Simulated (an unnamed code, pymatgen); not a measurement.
# Simulating diffraction from NaRhSO

Wanted: positions, intensities and indices of the lines of NaRhSO. A made-up structure: cell and coordinates come from a PBE relaxation of a made-up starting structure.

Library: pymatgen 2026.9.24; kinematic powder X-ray diffraction, neutral independent atoms without anomalous dispersion, Lorentz-polarisation factor of an unpolarised beam without monochromator. For the neutron runs: kinematic powder neutron diffraction, constant wavelength, bound coherent scattering lengths of natural elements, Lorentz factor 1/(sin² θ cos θ), nuclear scattering alone.

## Run 1: Cu Kα1 X-rays, λ = 1.54056 Å

Contents of sample.cif:

```cif
data_sample
_cell_length_a 3.43957
_cell_length_b 3.43957
_cell_length_c 18.88009
_cell_angle_alpha 90.0000
_cell_angle_beta 90.0000
_cell_angle_gamma 120.0000
_space_group_name_H-M_alt 'R3m'
_space_group_IT_number 160
loop_
_space_group_symop_operation_xyz
  'x,y,z'
  '-y,x-y,z'
  '-x+y,-x,z'
  '-y,-x,z'
  '-x+y,y,z'
  'x,x-y,z'
  'x+666667/1000000,y+333333/1000000,z+333333/1000000'
  '-y+666667/1000000,x-y+333333/1000000,z+333333/1000000'
  '-x+y+666667/1000000,-x+333333/1000000,z+333333/1000000'
  '-y+666667/1000000,-x+333333/1000000,z+333333/1000000'
  '-x+y+666667/1000000,y+333333/1000000,z+333333/1000000'
  'x+666667/1000000,x-y+333333/1000000,z+333333/1000000'
  'x+333333/1000000,y+666667/1000000,z+666667/1000000'
  '-y+333333/1000000,x-y+666667/1000000,z+666667/1000000'
  '-x+y+333333/1000000,-x+666667/1000000,z+666667/1000000'
  '-y+333333/1000000,-x+666667/1000000,z+666667/1000000'
  '-x+y+333333/1000000,y+666667/1000000,z+666667/1000000'
  'x+333333/1000000,x-y+666667/1000000,z+666667/1000000'
loop_
_atom_site_label
_atom_site_type_symbol
_atom_site_fract_x
_atom_site_fract_y
_atom_site_fract_z
_atom_site_occupancy
  Rh1 Rh 0.000000 0.000000 0.00301 1
  S1 S 0.000000 0.000000 0.27745 1
  Na1 Na 0.666667 0.333333 0.17012 1
  O1 O 0.666667 0.333333 0.05652 1
```

run.py:

```python
from pymatgen.analysis.diffraction.xrd import XRDCalculator
from pymatgen.io.cif import CifParser

s = CifParser("sample.cif", occupancy_tolerance=1.01).parse_structures(primitive=False)[0]
print(s.composition.formula, "|", len(s), "sites | density %.3f g/cm^3" % s.density)
calc = XRDCalculator(wavelength="CuKa1")
pat = calc.get_pattern(s, two_theta_range=(0, 85))
print("two_theta,d_spacing,intensity,reflections")
for tt, d, i, hkls in zip(pat.x, pat.d_hkls, pat.y, pat.hkls):
    if i < 1:
        continue
    print(f"{tt:.3f},{d:.4f},{i:.2f}," + " ".join("(" + " ".join(map(str, h["hkl"])) + ")x%d" % h["multiplicity"] for h in hkls))
```

```console
$ python run.py
```

```text
Na3 Rh3 S3 O3 | 12 sites | density 4.480 g/cm^3
two_theta,d_spacing,intensity,reflections
14.061,6.2934,100.00,(0 0 0 3)x2
28.339,3.1467,16.79,(0 0 0 6)x2
30.353,2.9424,47.96,(1 0 -1 1)x12
31.467,2.8407,9.81,(1 0 -1 2)x12
35.610,2.5191,47.11,(1 0 -1 4)x12
38.461,2.3387,16.51,(1 0 -1 5)x12
45.321,1.9993,34.65,(1 0 -1 7)x12
49.217,1.8498,11.33,(1 0 -1 8)x12
53.217,1.7198,24.28,(2 -1 -1 0)x6
55.332,1.6590,15.45,(2 -1 -1 3)x12
57.767,1.5947,5.76,(1 0 -1 10)x12
58.626,1.5733,2.56,(0 0 0 12)x2
61.384,1.5091,11.36,(2 -1 -1 6)x12
62.390,1.4872,12.43,(1 0 -1 11)x12
62.502,1.4848,5.89,(2 0 -2 1)x12
63.145,1.4712,1.60,(2 0 -2 2)x12
65.683,1.4203,7.21,(2 0 -2 4)x12
67.554,1.3855,3.23,(2 0 -2 5)x12
70.784,1.3300,1.14,(2 -1 -1 9)x12
72.323,1.3054,2.22,(1 0 -1 13)x12
72.427,1.3038,7.84,(2 0 -2 7)x12
75.405,1.2595,3.13,(2 0 -2 8)x12
75.465,1.2587,1.13,(0 0 0 15)x2
77.657,1.2285,4.24,(1 0 -1 14)x12
82.407,1.1693,2.06,(2 0 -2 10)x12
83.142,1.1608,5.51,(2 -1 -1 12)x12
```

It took 1.7 s on 4 threads of Intel(R) Xeon(R) Platinum 8259CL CPU @ 2.50GHz (Skylake/Cascade Lake), on a shared host, peak memory 0.16 GiB.

26 lines are printed; the strongest is 003 at 14.06° (d = 6.293 Å).

## Run 2: neutrons of λ = 1.225 Å

File run.py:

```python
from pymatgen.analysis.diffraction.neutron import NDCalculator
from pymatgen.core import Lattice, Structure

s = Structure.from_spacegroup(
    "R3m", Lattice.hexagonal(3.43957, 18.88009),
    ["Rh", "S", "Na", "O"],
    [[0, 0, 0.00301],
     [0, 0, 0.27745],
     [2/3, 1/3, 0.17012],
     [2/3, 1/3, 0.05652]], tol=1e-3)
print(s.composition.formula, "|", len(s), "sites | density %.3f g/cm^3" % s.density)
calc = NDCalculator(wavelength=1.225)
pat = calc.get_pattern(s, two_theta_range=(10, 60))
print("2theta      d       I   hkl x multiplicity")
for tt, d, i, hkls in zip(pat.x, pat.d_hkls, pat.y, pat.hkls):
    if i >= 2:
        print("%7.3f %7.4f %7.2f  " % (tt, d, i) + " ".join("(" + " ".join(map(str, h["hkl"])) + ")x%d" % h["multiplicity"] for h in hkls))
```

```console
$ python run.py
```

```text
Na3 Rh3 S3 O3 | 12 sites | density 4.480 g/cm^3
2theta      d       I   hkl x multiplicity
 11.170  6.2934   59.50  (0 0 0 3)x2
 22.448  3.1467   11.39  (0 0 0 6)x2
 24.030  2.9424   60.32  (1 0 -1 1)x12
 24.903  2.8407   14.97  (1 0 -1 2)x12
 28.145  2.5191   67.60  (1 0 -1 4)x12
 30.366  2.3387    2.16  (1 0 -1 5)x12
 33.952  2.0978    5.75  (0 0 0 9)x2
 35.679  1.9993  100.00  (1 0 -1 7)x12
 38.673  1.8498   23.15  (1 0 -1 8)x12
 41.728  1.7198   95.35  (2 -1 -1 0)x6
 43.334  1.6590   26.57  (2 -1 -1 3)x12
 45.175  1.5947   16.34  (1 0 -1 10)x12
 45.822  1.5733    2.36  (0 0 0 12)x2
 47.891  1.5091   16.87  (2 -1 -1 6)x12
 48.643  1.4872   53.71  (1 0 -1 11)x12
 48.727  1.4848   16.49  (2 0 -2 1)x12
 49.207  1.4712    4.31  (2 0 -2 2)x12
 51.092  1.4203   23.10  (2 0 -2 4)x12
 54.843  1.3300   14.94  (2 -1 -1 9)x12
 56.040  1.3038   45.86  (2 0 -2 7)x12
 58.194  1.2595   11.59  (2 0 -2 8)x12
 58.238  1.2587    2.93  (0 0 0 15)x2
 59.810  1.2285   19.69  (1 0 -1 14)x12
```

It took 1.6 s on 4 threads of Intel(R) Xeon(R) Platinum 8259CL CPU @ 2.50GHz (Skylake/Cascade Lake), on a shared host, peak memory 0.16 GiB.

23 lines are printed; the strongest is 107 at 35.68° (d = 1.999 Å).

## Run 3

Contents of run.py:

```python
from pymatgen.analysis.diffraction.xrd import XRDCalculator
from pymatgen.core import Lattice, Structure

s = Structure.from_spacegroup(
    "R3m", Lattice.hexagonal(3.43957, 18.88009),
    ["Rh", "S", "Na", "O"],
    [[0, 0, 0.00301],
     [0, 0, 0.27745],
     [2/3, 1/3, 0.17012],
     [2/3, 1/3, 0.05652]], tol=1e-3)
print(s.composition.formula, "|", len(s), "sites | density %.3f g/cm^3" % s.density)
calc = XRDCalculator(wavelength="CuKa")
pat = calc.get_pattern(s, two_theta_range=(90, 10))
rows = sorted(zip(pat.y, pat.x, pat.d_hkls, pat.hkls), key=lambda r: -r[0])[:25]
print("the strongest lines\n     I   2theta       d  hkl")
for i, tt, d, hkls in rows:
    print("%6.1f %8.3f %7.4f  " % (i, tt, d) + " ".join("(" + " ".join(map(str, h["hkl"])) + ")x%d" % h["multiplicity"] for h in hkls))
```

```console
$ python run.py
```

```text
Na3 Rh3 S3 O3 | 12 sites | density 4.480 g/cm^3
ValueError: not enough values to unpack (expected 3, got 0)
```

Time and hardware: 1.7 s on 4 threads of Intel(R) Xeon(R) Platinum 8259CL CPU @ 2.50GHz (Skylake/Cascade Lake) (shared host), peak memory 0.19 GiB.

What went wrong?

The fault: two-theta limits reversed. The range goes low to high. This output isn't the pattern of the compound under the conditions meant.

**Reading.** The cell of run 1 is trigonal, R3m. All indices obey -h+k+l=3n, so the lattice is rhombohedrally centred (R). The space group sets no further condition on zones or rows. Absences alone leave R3, R-3, R32, R3m and R-3m; intensities must choose among them. pymatgen writes hexagonal indices with four numbers and prints one member of each family of equal d, which need not be the member that the centring allows; its multiplicities count absent members too.

[Logs are printed without paths, hosts, clocks, repeated set-up lines and the standing remarks that a program may print on its own settings, such as how far it seeks lower states.]

[A formula made up here can match a known compound.]
